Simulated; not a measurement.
**Simulated STM of Hf(0001)-c(4x2)-Mn surface alloy**

Wanted: filled- and empty-state images of Hf(0001)-c(4x2)-Mn surface alloy.

Main program and level: unnamed code; plane-wave DFT, PBE, built-in PAW, in the first sound run; inputs show where later runs differ.

### Step 1. Starting point

The cell holds 16 atoms: 15 Hf and 1 Mn. Its edges and angles: a = 6.400 Å, b = 5.543 Å, c = 24.894 Å, α = 90.0°, β = 90.0°, γ = 90.0°. Vacuum lies along c.

Coordinates:

```cif
data_structure
_symmetry_space_group_name_H-M 'P 1'
_symmetry_Int_Tables_number 1
_cell_length_a 6.4000
_cell_length_b 5.5426
_cell_length_c 24.8936
_cell_angle_alpha 90.000
_cell_angle_beta 90.000
_cell_angle_gamma 90.000
_cell_volume 883.04
loop_
_atom_site_label
_atom_site_type_symbol
_atom_site_fract_x
_atom_site_fract_y
_atom_site_fract_z
_atom_site_occupancy
Hf1 Hf 0.00000 0.33333 0.34145 1
Hf2 Hf 0.25000 0.83333 0.34145 1
Hf3 Hf 0.50000 0.33333 0.34145 1
Hf4 Hf 0.75000 0.83333 0.34145 1
Hf5 Hf 0.00000 0.00000 0.44313 1
Hf6 Hf 0.25000 0.50000 0.44313 1
Hf7 Hf 0.50000 0.00000 0.44313 1
Hf8 Hf 0.75000 0.50000 0.44313 1
Hf9 Hf 0.00000 0.33333 0.54481 1
Hf10 Hf 0.25000 0.83333 0.54481 1
Hf11 Hf 0.50000 0.33333 0.54481 1
Hf12 Hf 0.75000 0.83333 0.54481 1
Hf13 Hf 0.00000 0.00000 0.64650 1
Hf14 Hf 0.25000 0.50000 0.64650 1
Hf15 Hf 0.50000 0.00000 0.64650 1
Mn16 Mn 0.75000 0.50000 0.65855 1
```

### Step 2. Relaxing the slab

The structure is relaxed first, because levels and dipoles at a surface follow the positions of the outer atoms.

input.yaml

```yaml
crystal:
  lattice:
    - [6.4, 0.0, 0.0]
    - [0.0, 5.5425625842, 0.0]
    - [0.0, 0.0, 24.8936]
  atoms:
    - { symbol: Hf, position: [0.0, 0.33333333, 0.3414532249] }
    - { symbol: Hf, position: [0.25, 0.83333333, 0.3414532249] }
    - { symbol: Hf, position: [0.5, 0.33333333, 0.3414532249] }
    - { symbol: Hf, position: [0.75, 0.83333333, 0.3414532249] }
    - { symbol: Hf, position: [0.0, 0.0, 0.4431339782] }
    - { symbol: Hf, position: [0.25, 0.5, 0.4431339782] }
    - { symbol: Hf, position: [0.5, 0.0, 0.4431339782] }
    - { symbol: Hf, position: [0.75, 0.5, 0.4431339782] }
    - { symbol: Hf, position: [0.0, 0.33333333, 0.5448147315] }
    - { symbol: Hf, position: [0.25, 0.83333333, 0.5448147315] }
    - { symbol: Hf, position: [0.5, 0.33333333, 0.5448147315] }
    - { symbol: Hf, position: [0.75, 0.83333333, 0.5448147315] }
    - { symbol: Hf, position: [0.0, 0.0, 0.6464954848] }
    - { symbol: Hf, position: [0.25, 0.5, 0.6464954848] }
    - { symbol: Hf, position: [0.5, 0.0, 0.6464954848] }
    - { symbol: Mn, position: [0.75, 0.5, 0.6585467751], spin: 3.5 }
magnetization:
  spin_polarized: true
kpoints:
  mp_grid: { grid: [5, 5, 1] }
hamiltonian:
  xc: pbe
scf:
  occupations: { method: fermi_dirac, width: 0.1 }
  convergence: { dr2_threshold: 1.0e-08 }
efield:
  axis: 3
  dipole_correction: true
  ramp_position: 0.97
  ramp_width: 0.06
relax:
  f_tol: 0.015
  max_steps: 90
  constraints: [{ sites: [0, 1, 2, 3, 4, 5, 6, 7] }]
output:
  write_potential: true
  write_density: true
  volumetric_format: npy
```

Launch:

```
dft run input.yaml --threads 4 --pin off --max-ram 12288MiB --backend cpu --events-out ev --progress --plain --runs-dir out
```

Numbers of over 12 decimals in the logs are rounded to 6 here.

Log:

```text
Engine: dft, aarch64-unknown-linux-gnu
Pseudopotentials: kind: paw
Pseudopotential: Hf, paw, valence charge 26, recommended cutoff 420 eV (normal), Hf.paw
Pseudopotential: Mn, paw, valence charge 15, recommended cutoff 420 eV (normal), Mn.paw
Functional definition: PBE
  parameter kappa = 0.804
  parameter beta = 0.066725
  exchange = pbe_x(kappa = kappa, mu = beta*pi^2/3)
  correlation = pbe_c(beta = beta)
Crystal: 16 atoms, lattice volume = 883.036 Å³
Basis set: ecut = 420 eV, 17301 PW (Γ), exchange–correlation on 90×80×360 points (8 copies of the dense FFT grid, shifted against one another)
Bands: 246, of which v1, the nominal top of the filled ones, is band 203 counted from 1 (202 counted from 0)
Symmetry: 2 space group operations
k-points: 9 of 25 (time reversal used)
Non-local potential: Hf, projectors of the file, l = 0: 3, l = 1: 2, l = 2: 2, l = 3: 3
Non-local potential: Mn, projectors of the file, l = 0: 3, l = 1: 2, l = 2: 3, l = 3: 1
PAW form: soft (Blöchl's): semilocal exchange-correlation on the pseudo side does not see the compensation charge
PAW one-centre angular grid: Hf, 590 points (default); XC on 64 Gauss nodes
PAW one-centre angular grid: Mn, 590 points (default); XC on 64 Gauss nodes
Initial density: superposition of atomic densities (neutral atoms: chi_scale 0, normalization atom)
Starting moments: Σ|m| = 3.5 μB on 1 of 16 sites
Initial wavefunctions: pseudopotential atomic-orbital guess
Functional: x = pbe(κ = 0.804, μ = 0.219515), c = pbe(β = 0.066725)
SCF iter   1: F=—  HF=-239718.838462 eV  |F-HF|=—  |Δ(HF+E_count)|=         —  Δρ=1.75e-2 (↑1.75e-2 ↓1.74e-2)  dr2=1.50e2  dr2_m=3.84e-1  M=4.040 μB ∫|m|=4.447 μB  β_m=1.00  ethr=3.10e-3  p=-0.000 e·Å  D=-2.68e-9 V/Å  ΔV_dip=0.00 eV  dr2_dipole=8.17e-3  V_vac-E_F(+/−)=6.47/6.47 eV  ⟨swp⟩=6.4  Hψ=14368  notcnv=0  defer=29
Mixer restart at iter 1: flushing history
efield: sawtooth ramp at fractional position 0.9700 (set: `efield.ramp_position`, or a place that a band, a saddle search or an elastic batch's reference lends), width 0.0600; the density the first Hamiltonian is built on has a dipole p = -0.000 e·Å; the dipole correction subtracts the counter field D = -2.68e-9 V/Å, which shifts the + side's vacuum level by +0.00 eV against the − side's; the planar-averaged density in the ramp window peaks in size at 1.7e-8 e/Å³
preconditioner: auto → LDOS  [metal: Δε(μ)=0.002 eV  Ē_g=16.349 eV  σ=0.100 eV  W_gap=0.00  n_scr=210 (ndim 8)  ℏωp=23.9 eV  f_vac=0.537  D(μ)=19.95/eV (n_scr^D=122)]
spin=Collinear: LDOS preconditioning applied to the charge; magnetization (m = ρ↑ − ρ↓) channel mixes plain (no charge-response kernel on spin).
SCF iter   2: F=—  HF=-239713.206043 eV  |F-HF|=—  |Δ(HF+E_count)|=    5.63e0  Δρ=1.06e-2 (↑1.05e-2 ↓1.06e-2)  dr2=5.59e1  dr2_m=5.92e-3  M=4.191 μB ∫|m|=4.732 μB  β_m=0.48  ethr=3.10e-3  p=0.015 e·Å  D=3.09e-3 V/Å  ΔV_dip=-0.08 eV  dr2_dipole=1.38e-2  V_vac-E_F(+/−)=5.41/5.48 eV  ⟨swp⟩=2.7  Hψ=6081  notcnv=0  defer=157
density mixer auto → msr1: a metal under ldos (density of states about μ 1.35 of a free-electron gas's, 210 screened modes)
SCF iter   3: F=—  HF=-239710.645929 eV  |F-HF|=—  |Δ(HF+E_count)|=    2.56e0  Δρ=5.17e-3 (↑5.17e-3 ↓4.87e-3)  dr2=2.50e0  dr2_m=1.06e-1  M=4.232 μB ∫|m|=5.054 μB  β_m=0.51  ethr=3.10e-3  p=0.023 e·Å  D=4.66e-3 V/Å  ΔV_dip=-0.12 eV  dr2_dipole=3.36e-1  V_vac-E_F(+/−)=3.94/4.05 eV  ⟨swp⟩=3.1  Hψ=5726  notcnv=0  defer=157
SCF iter   4: F=—  HF=-239710.658273 eV  |F-HF|=—  |Δ(HF+E_count)|=   1.23e-2  Δρ=2.37e-3 (↑2.37e-3 ↓2.17e-3)  dr2=2.95e-1  dr2_m=8.71e-3  M=4.223 μB ∫|m|=5.027 μB  β_m=0.56  ethr=6.16e-4  p=0.029 e·Å  D=6.01e-3 V/Å  ΔV_dip=-0.15 eV  dr2_dipole=7.64e-2  V_vac-E_F(+/−)=4.19/4.34 eV  ⟨swp⟩=2.9  Hψ=7386  notcnv=0  defer=132
SCF iter   5: F=—  HF=-239710.695988 eV  |F-HF|=—  |Δ(HF+E_count)|=         —  Δρ=9.92e-4 (↑8.37e-4 ↓9.92e-4)  dr2=3.72e-2  dr2_m=1.25e-3  M=4.192 μB ∫|m|=5.086 μB  β_m=0.56  ethr=7.29e-5  p=0.032 e·Å  D=6.64e-3 V/Å  ΔV_dip=-0.17 eV  dr2_dipole=2.50e-3  V_vac-E_F(+/−)=4.19/4.35 eV  ⟨swp⟩=2.0  Hψ=7313  notcnv=0  defer=132
SCF iter   6: F=—  HF=-239710.696245 eV  |F-HF|=—  |Δ(HF+E_count)|=   2.58e-4  Δρ=4.08e-4 (↑4.08e-4 ↓3.48e-4)  dr2=2.24e-3  dr2_m=6.46e-4  M=4.133 μB ∫|m|=5.106 μB  β_m=0.65  ethr=9.17e-6  p=0.033 e·Å  D=6.67e-3 V/Å  ΔV_dip=-0.17 eV  dr2_dipole=3.83e-5  V_vac-E_F(+/−)=4.18/4.34 eV  ⟨swp⟩=2.1  Hψ=8115  notcnv=0  defer=132
SCF iter   7: F=—  HF=-239710.698445 eV  |F-HF|=—  |Δ(HF+E_count)|=   2.20e-3  Δρ=2.57e-4 (↑1.76e-4 ↓2.57e-4)  dr2=4.43e-3  dr2_m=2.09e-4  M=4.074 μB ∫|m|=5.134 μB  β_m=0.65  ethr=5.53e-7  p=0.032 e·Å  D=6.57e-3 V/Å  ΔV_dip=-0.16 eV  dr2_dipole=5.85e-4  V_vac-E_F(+/−)=4.18/4.35 eV  ⟨swp⟩=2.7  Hψ=8327  notcnv=0  defer=132
SCF iter   8: F=—  HF=-239710.698951 eV  |F-HF|=—  |Δ(HF+E_count)|=   5.06e-4  Δρ=1.43e-4 (↑1.39e-4 ↓1.43e-4)  dr2=5.40e-4  dr2_m=1.44e-4  M=4.032 μB ∫|m|=5.154 μB  β_m=0.82  ethr=5.53e-7  p=0.031 e·Å  D=6.43e-3 V/Å  ΔV_dip=-0.16 eV  dr2_dipole=1.24e-4  V_vac-E_F(+/−)=4.20/4.36 eV  ⟨swp⟩=2.0  Hψ=7388  notcnv=0  defer=132
SCF iter   9: F=—  HF=-239710.699954 eV  |F-HF|=—  |Δ(HF+E_count)|=   1.00e-3  Δρ=8.91e-5 (↑8.04e-5 ↓8.91e-5)  dr2=1.84e-4  dr2_m=4.56e-5  M=3.945 μB ∫|m|=5.202 μB  β_m=0.76  ethr=1.33e-7  p=0.030 e·Å  D=6.19e-3 V/Å  ΔV_dip=-0.15 eV  dr2_dipole=3.18e-5  V_vac-E_F(+/−)=4.21/4.37 eV  ⟨swp⟩=2.7  Hψ=8426  notcnv=0  defer=132
SCF iter  10: F=—  HF=-239710.700213 eV  |F-HF|=—  |Δ(HF+E_count)|=   2.59e-4  Δρ=6.30e-5 (↑6.30e-5 ↓5.55e-5)  dr2=7.30e-5  dr2_m=2.43e-5  M=3.897 μB ∫|m|=5.230 μB  β_m=0.78  ethr=4.53e-8  p=0.030 e·Å  D=6.09e-3 V/Å  ΔV_dip=-0.15 eV  dr2_dipole=2.38e-6  V_vac-E_F(+/−)=4.21/4.37 eV  ⟨swp⟩=2.8  Hψ=8453  notcnv=0  defer=132
SCF iter  11: F=—  HF=-239710.700423 eV  |F-HF|=—  |Δ(HF+E_count)|=   2.10e-4  Δρ=3.74e-5 (↑2.46e-5 ↓3.74e-5)  dr2=4.07e-5  dr2_m=5.65e-6  M=3.834 μB ∫|m|=5.269 μB  β_m=0.75  ethr=1.80e-8  p=0.029 e·Å  D=5.99e-3 V/Å  ΔV_dip=-0.15 eV  dr2_dipole=7.49e-7  V_vac-E_F(+/−)=4.22/4.36 eV  ⟨swp⟩=3.0  Hψ=8947  notcnv=0  defer=132
SCF iter  12: F=—  HF=-239710.700461 eV  |F-HF|=—  |Δ(HF+E_count)|=   3.77e-5  Δρ=1.75e-5 (↑1.75e-5 ↓1.58e-5)  dr2=7.03e-6  dr2_m=1.48e-6  M=3.803 μB ∫|m|=5.290 μB  β_m=0.75  ethr=1.00e-8  p=0.029 e·Å  D=5.96e-3 V/Å  ΔV_dip=-0.15 eV  dr2_dipole=1.57e-6  V_vac-E_F(+/−)=4.22/4.36 eV  ⟨swp⟩=2.6  Hψ=8571  notcnv=0  defer=132
[...]
SCF iter   6: F=—  HF=-239711.207980 eV  |F-HF|=—  |Δ(HF+E_count)|=   5.16e-6  Δρ=9.32e-6 (↑9.32e-6 ↓7.86e-6)  dr2=1.43e-6  dr2_m=4.64e-7  M=3.614 μB ∫|m|=4.895 μB  β_m=0.80  ethr=7.68e-9  p=0.055 e·Å  D=1.12e-2 V/Å  ΔV_dip=-0.28 eV  dr2_dipole=4.32e-7  V_vac-E_F(+/−)=4.10/4.38 eV  ⟨swp⟩=2.0  Hψ=4901  notcnv=0  defer=131
SCF iter   7: F=—  HF=-239711.207984 eV  |F-HF|=—  |Δ(HF+E_count)|=   3.75e-6  Δρ=7.30e-6 (↑7.30e-6 ↓4.71e-6)  dr2=7.58e-7  dr2_m=2.33e-7  M=3.613 μB ∫|m|=4.897 μB  β_m=0.88  ethr=3.53e-10  p=0.054 e·Å  D=1.11e-2 V/Å  ΔV_dip=-0.28 eV  dr2_dipole=2.65e-7  V_vac-E_F(+/−)=4.10/4.38 eV  ⟨swp⟩=3.0  Hψ=9340  notcnv=0  defer=131
SCF iter   8: F=—  HF=-239711.207985 eV  |F-HF|=—  |Δ(HF+E_count)|=   8.30e-7  Δρ=2.82e-6 (↑2.80e-6 ↓2.82e-6)  dr2=2.20e-7  dr2_m=3.11e-8  M=3.612 μB ∫|m|=4.897 μB  β_m=0.79  ethr=1.87e-10  p=0.054 e·Å  D=1.11e-2 V/Å  ΔV_dip=-0.28 eV  dr2_dipole=1.60e-8  V_vac-E_F(+/−)=4.10/4.38 eV  ⟨swp⟩=2.7  Hψ=8329  notcnv=0  defer=131
SCF iter   9: F=—  HF=-239711.207985 eV  |F-HF|=—  |Δ(HF+E_count)|=   1.56e-7  Δρ=2.03e-6 (↑2.03e-6 ↓1.62e-6)  dr2=4.48e-8  dr2_m=2.23e-8  M=3.611 μB ∫|m|=4.898 μB  β_m=0.77  ethr=5.44e-11  p=0.054 e·Å  D=1.11e-2 V/Å  ΔV_dip=-0.28 eV  dr2_dipole=5.74e-9  V_vac-E_F(+/−)=4.10/4.38 eV  ⟨swp⟩=2.1  Hψ=8214  notcnv=0  defer=131
SCF iter  10: F=—  HF=-239711.207985 eV  |F-HF|=—  |Δ(HF+E_count)|=   5.86e-8  Δρ=1.28e-6 (↑1.28e-6 ↓1.25e-6)  dr2=9.59e-9  dr2_m=1.14e-8  M=3.611 μB ∫|m|=4.898 μB  β_m=0.84  ethr=1.11e-11  p=0.054 e·Å  D=1.11e-2 V/Å  ΔV_dip=-0.28 eV  dr2_dipole=2.28e-10  V_vac-E_F(+/−)=4.10/4.38 eV  ⟨swp⟩=2.1  Hψ=8181  notcnv=0  defer=131
SCF iter  11: F=—  HF=-239711.207985 eV  |F-HF|=—  |Δ(HF+E_count)|=   6.56e-8  Δρ=1.08e-6 (↑1.08e-6 ↓8.50e-7)  dr2=1.19e-8  dr2_m=5.50e-9  M=3.611 μB ∫|m|=4.898 μB  β_m=0.85  ethr=2.37e-12  p=0.054 e·Å  D=1.11e-2 V/Å  ΔV_dip=-0.28 eV  dr2_dipole=6.71e-11  V_vac-E_F(+/−)=4.10/4.38 eV  ⟨swp⟩=3.0  Hψ=9057  notcnv=0  defer=131
SCF iter  12: F=-239711.207985 eV  HF=-239711.207985 eV  |F-HF|=1.75e-10  |Δ(HF+E_count)|=   3.37e-8  Δρ=5.44e-7 (↑3.36e-7 ↓5.44e-7)  dr2=4.14e-9  dr2_m=1.15e-9  M=3.611 μB ∫|m|=4.898 μB  ethr=2.37e-12  p=0.054 e·Å  D=1.11e-2 V/Å  ΔV_dip=-0.28 eV  dr2_dipole=9.72e-11  V_vac-E_F(+/−)=4.10/4.38 eV  ⟨swp⟩=8.3  Hψ=37529  notcnv=0
SCF 6 converged in 12 iterations: F = -239711.207985 eV  dr2 = 4.14e-9
relax step   6: F+E_penalty+E_count = -239711.20798538 eV  Δ(F+E_penalty+E_count) = -1.040e-3 eV  max|allowed force component| = 6.866e-3 eV/Å  Δτ_max = 0.0177 Å  (12 SCF iters, accepted)
NSCF: frozen V_eff on 9 k-points
the band table was solved once a step of the walk had ended and its energy, with any forces and stress, was formed, with the checks that follow a solve (16009 applications of the Hamiltonian). They found nothing against the state; the energy, forces and stress were not computed again (output.eigenvalues in the input reference)
WARN: The output density's exchange-correlation potential varies sharply where the density is thin. Do not read a vacuum level from v_tot or v_xc, or from such a field of the output density. On a cell that repeats whose density bears no net charge and no dipole along the vacuum's axis use v_es (v_loc + v_h of the components); under efield.dipole_correction with no amplitude use v_es + v_field, which holds any externa [...]
SCF converged after 12 iterations
Magnetization: 3.6106 μB (204.3053 up, 200.6947 down)
Absolute magnetization: 4.9064 μB (∫|ρ↑−ρ↓|, with the PAW one-centre terms)
Spin contamination: 1.5231 ħ² per cell (⟨S²⟩ above its minimum at these occupations)
Per-site moments (μB) at R_I (Å): [(0.010232, 1.292666), (-0.00288144, 1.292666), (0.010232, 1.292666), (0.016743, 1.292666), (0.00505176, 1.292666), (0.00400423, 1.292666), (0.00505176, 1.292666), (0.014706, 1.292666), (-0.042272, 1.195539), (0.037905, 1.237991), (-0.042272, 1.195539), (-0.019576, 1.200803), (-0.050745, 1.240645), (-0.025248, 1.236336), (-0.050745, 1.240645), (3.711554, 1.195539)]
Free energy (F): -239711.207985 eV
Harris-Foulkes:  -239711.207985 eV  (|F-HF|=1.75e-10)
Internal energy: -239710.446123 eV  (E = F + TS)
E sigma→0 (E₀):  -239710.827054 eV
Entropy (-TS):   -0.761862 eV (-47.616 meV/atom)
Fermi energy:    5.368121 eV
Dipole field:    D = 0.011097 V/Å  (p = 0.054151 e·Å, saw-weighted, corrected)
Work function:   Φ+ = 4.1037 eV   Φ− = 4.3799 eV
Levels:          The Fermi level and band energies are counted from a zero that moves with the ramp; work functions are not
--- Per-component energies (eV) ---
  E_band       = -5521.724174
  E_kinetic    = 6644.107519
  E_local      = -725086.783781  (includes V_loc(G=0)·N_el)
  E_nonlocal   = -18419.120673
  E_hartree    = 357213.153444
  E_xc         = -4601.239853
  E_vxc        = -4119.040836  (∫ρ·V_xc dr)
  E_paw        = -105216.915291  (= ΣΔE_a)
  E_vpaw       = 21031.672539  (= ΣTr[D̂ρ^β])
  E_aug_tail   = -0.000029  (compensation charges beyond the density's cutoff)
  E_efield     = 0.000300  (sawtooth field / dipole correction)
  E_vefield    = 1.128044  (∫n·V_field dr)
  E_ewald      = 249756.352240
  E_smearing   = -0.761862  (= −TS)
  E_closure    = 0.000000  (closes the sum)
  Σ components = -239711.207985   (vs F -239711.207985, Δ=0.00e0)
--- Forces (eV/Å), atoms counted from 1 ---
  atom   1  Hf     0.01150997    -0.01189031     0.65365093
  atom   2  Hf     0.00000000    -0.00119339     0.66704930
  atom   3  Hf    -0.01150997    -0.01189031     0.65365093
  atom   4  Hf     0.00000000     0.00282045     0.65952745
  atom   5  Hf    -0.06070033     0.01223388    -0.77044246
  atom   6  Hf    -0.00000000    -0.04753406    -0.73402380
  atom   7  Hf     0.06070033     0.01223388    -0.77044246
  atom   8  Hf    -0.00000000     0.04810660    -0.35473908
  atom   9  Hf     0.00095648     0.00237620     0.00122378
  atom  10  Hf    -0.00000000    -0.00686576    -0.00303794
  atom  11  Hf    -0.00095648     0.00237620     0.00122378
  atom  12  Hf     0.00000000    -0.00056164    -0.00055724
  atom  13  Hf     0.00362629     0.00529075    -0.00008416
  atom  14  Hf    -0.00000000    -0.00640427    -0.00156693
  atom  15  Hf    -0.00362629     0.00529075    -0.00008416
  atom  16  Mn    -0.00000000    -0.00439236    -0.00133342
  max |Σ_I F_I| component: 1.45e-5 eV/Å
--- Band table (eV; the first three rows and the last of 18) ---
  k-point 0 ↑: bands = [... 199 lower, 4.8753, 5.1363, 5.1473, 5.2975, 5.5043, 5.5243, 5.5863, 5.6196, ... 39 higher]
  k-point 1 ↑: bands = [... 199 lower, 5.2165, 5.2648, 5.3858, 5.4020, 5.4739, 5.5569, 5.6580, 5.7507, ... 39 higher]
  k-point 2 ↑: bands = [... 199 lower, 4.9954, 5.0300, 5.1782, 5.2762, 5.4387, 5.5211, 5.6564, 5.6848, ... 39 higher]
  k-point 8 ↓: bands = [... 199 lower, 5.0776, 5.1159, 5.2063, 5.2442, 5.3178, 5.3892, 5.7235, 5.7668, ... 39 higher]
--- Relaxed structure (6 steps of the walk, 5 accepted, 0 SCFs on fresh bases) ---
  F+E_penalty+E_count = -239711.20798538 eV   max|allowed force component| = 6.866e-3 eV/Å
  atoms:
    - { symbol: Hf, position: [0.0, 0.33333333, 0.341453] }
    - { symbol: Hf, position: [0.25, 0.83333333, 0.341453] }
    - { symbol: Hf, position: [0.5, 0.33333333, 0.341453] }
    - { symbol: Hf, position: [0.750000, 0.83333333, 0.341453] }
    - { symbol: Hf, position: [0.0, 0.0, 0.443134] }
    - { symbol: Hf, position: [0.25, 0.5, 0.443134] }
    - { symbol: Hf, position: [0.5, 0.0, 0.443134] }
    - { symbol: Hf, position: [0.750000, 0.5, 0.443134] }
    - { symbol: Hf, position: [-0.00312413, 0.333570, 0.548834] }
    - { symbol: Hf, position: [0.25, 0.835741, 0.547397] }
    - { symbol: Hf, position: [0.503124, 0.333570, 0.548834] }
    - { symbol: Hf, position: [0.750000, 0.828112, 0.548859] }
    - { symbol: Hf, position: [0.00309562, -0.00360439, 0.643774] }
    - { symbol: Hf, position: [0.25, 0.504277, 0.642730] }
    - { symbol: Hf, position: [0.496904, -0.00360439, 0.643774] }
    - { symbol: Mn, position: [0.750000, 0.496149, 0.639479] }
```

Run time: 33 min. Hardware: 4 threads of Arm Neoverse V2, shared host; peak memory 5.4 GiB; 2.2 h of CPU time.

The steps of the relaxation:

| step | energy less that of the first step (eV) | largest force component (eV/Å) |
| --- | --- | --- |
| 1 | 0.0000 | 0.8437 |
| 2 | -0.3656 | 0.7431 |
| 3 | -0.4959 | 0.1873 |
| 4 | -0.4821 | 0.1387 |
| 5 | -0.5065 | 0.0310 |
| 6 | -0.5075 | 0.0069 |

Relaxation step 4 was tried and not accepted.

The run keeps the 2 symmetry operations that it works with, so distortions that break them were not tested.

The atoms that moved most (Å):

| atom | dx | dy | dz | length |
| --- | --- | --- | --- | --- |
| Mn16 | 0.000 | -0.021 | -0.475 | 0.475 |
| Hf12 | 0.000 | -0.029 | 0.101 | 0.105 |
| Hf11 | 0.020 | 0.001 | 0.100 | 0.102 |
| Hf9 | -0.020 | 0.001 | 0.100 | 0.102 |
| Hf14 | 0.000 | 0.024 | -0.094 | 0.097 |
| Hf15 | -0.020 | -0.020 | -0.068 | 0.073 |
| Hf13 | 0.020 | -0.020 | -0.068 | 0.073 |
| Hf10 | 0.000 | 0.013 | 0.064 | 0.066 |

This step gave:

| Quantity | Value |
| --- | --- |
| energy at zero smearing | -239710.8271 eV |
| total moment | 3.611 μB |
| work function, upper face | 4.104 eV |
| work function, lower face | 4.380 eV |
| dipole along the normal | 0.05415 e·Å |
| step between the vacuum levels | -0.2762 eV |

Site moment by atom:

| atom | site moment (μB) |
| --- | --- |
| Hf1 | 0.01 |
| Hf2 | 0.00 |
| Hf3 | 0.01 |
| Hf4 | 0.02 |
| Hf5 | 0.01 |
| Hf6 | 0.00 |
| Hf7 | 0.01 |
| Hf8 | 0.01 |
| Hf9 | -0.04 |
| Hf10 | 0.04 |
| Hf11 | -0.04 |
| Hf12 | -0.02 |
| Hf13 | -0.05 |
| Hf14 | -0.03 |
| Hf15 | -0.05 |
| Mn16 | 3.71 |

The relaxation took 6 steps and lowered the energy by 0.51 eV; the largest force on the free atoms ends at 0.0069 eV/Å.

The work function of the upper face is 4.10 eV.

(Continued in part 2 of 3.)

[Logs are printed without paths, hosts, clocks, repeated set-up lines and the standing remarks that a program may print on its own settings, such as how far it seeks lower states.]

[Hosts, paths, dates, database ids (printed as entryN), source tags and the programs' standing remarks are cut or masked in the printed files.]
